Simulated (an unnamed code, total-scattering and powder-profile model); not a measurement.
**Local structure from G(r)**

The sample is crystalline MgCr. Simulated PDF in the usual small-box form: Gaussian pair peaks weighted by bi bj/⟨b⟩² (atomic numbers for X-rays), the baseline −4πρ₀r, resolution damping and a Fourier cut at Qmax. Settings: X-ray weights (bi = Z), Uiso Cr 0.0072, Mg 0.0081 Å², Qmax 24 Å⁻¹, Qdamp 0.03 Å⁻¹, Qbroad 0.01 Å⁻¹, δ₂ 1 Å², r up to 12.0 Å.

```text
 0.90  -0.63   1.00  -0.73   1.10  -0.78   1.20  -0.86
 1.30  -0.94   1.40  -0.98   1.50  -1.08   1.60  -1.15
 1.70  -1.20   1.80  -1.31   1.90  -1.34   2.00  -1.43
 2.10  -1.52   2.20  -1.54   2.30  -1.67   2.40  -1.70
 2.50  -1.63   2.60  -0.83   2.70   2.46   2.80   6.15
 2.90   5.39   3.00   1.45   3.10   0.61   3.20   3.51
 3.30   4.42   3.40   1.50   3.50  -1.44   3.60  -2.44
 3.70  -2.60   3.80  -2.71   3.90  -2.78   4.00  -2.82
 4.10  -2.93   4.20  -2.97   4.30  -2.83   4.40  -1.73
 4.50   2.06   4.60   5.97   4.70   4.77   4.80   0.11
 4.90  -2.78   5.00  -3.40   5.10  -3.29   5.20  -1.59
 5.30   3.50   5.40   8.82   5.50   8.79   5.60   5.16
 5.70   2.05   5.80  -1.00   5.90  -3.37   6.00  -4.06
 6.10  -4.29   6.20  -4.33   6.30  -4.01   6.40  -3.00
 6.50  -1.50   6.60  -1.60   6.70  -3.18   6.80  -4.15
 6.90  -3.30   7.00   0.54   7.10   6.23   7.20  10.33
 7.30  10.36   7.40   5.39   7.50  -1.16   7.60  -4.44
 7.70  -4.92   7.80  -3.51   7.90   1.01   8.00   4.87
 8.10   3.07   8.20  -1.64   8.30  -2.54   8.40   1.47
 8.50   4.50   8.60   2.00   8.70  -2.90   8.80  -5.48
 8.90  -5.98   9.00  -5.80   9.10  -4.40   9.20  -2.33
 9.30  -1.98   9.40  -3.11   9.50  -1.21   9.60   6.09
 9.70  13.24   9.80  12.70   9.90   5.08  10.00  -2.42
10.10  -5.20  10.20  -3.29  10.30   0.23  10.40   0.60
10.50  -2.08  10.60  -2.12  10.70   1.90  10.80   4.73
10.90   2.41  11.00  -2.78  11.10  -6.03  11.20  -6.17
11.30  -5.30  11.40  -4.80  11.50  -3.10  11.60   2.40
11.70   7.91  11.80   6.61
```
(pairs of r in Å and G in Å⁻²)

**Question.** Assign the peaks at low r and give the coordination.

| maximum (Å) | G (Å⁻²) | heaviest pairs near it |
| --- | --- | --- |
| 2.84 | 6.5 | Cr–Mg 2.836 Å, 8 per Cr on average |
| 3.27 | 4.6 | Cr–Cr 3.275 Å, 6 per Cr on average; Mg–Mg 3.275 Å, 6 per Mg on average |

Weights bi bj/⟨b⟩² an atom pair: Cr–Cr 1.78, Cr–Mg 0.89, Mg–Mg 0.44.

Below the shortest distance G follows −4πρ₀r with ρ₀ = 0.0569 Å⁻³, a slope of -0.716 Å⁻³. The cut at Qmax adds ripples of period 2π/Qmax = 0.26 Å.

The structure:

Space group Pm-3m (no. 221), a = 3.2748 Å.

```csv
site,atom,x,y,z
1b,Cr,1/2,1/2,1/2
1a,Mg,0,0,0
```

The structure is made up (other elements in a known structure type) and was relaxed with DFT (PBEsol) in that symmetry; it need not be stable.

Cost of the run (unnamed code, cell relaxation, PBEsol, spin-polarised, MgCr, 2 atoms, k-mesh 8×8×8, cutoff 420 eV): 2.6 s of wall time on 4 threads of Intel Xeon 6975P-C (Granite Rapids), shared host.

[Logs are printed without paths, hosts, clocks, repeated set-up lines and the standing remarks that a program may print on its own settings, such as how far it seeks lower states.]

[A formula made up here can match a known compound.]
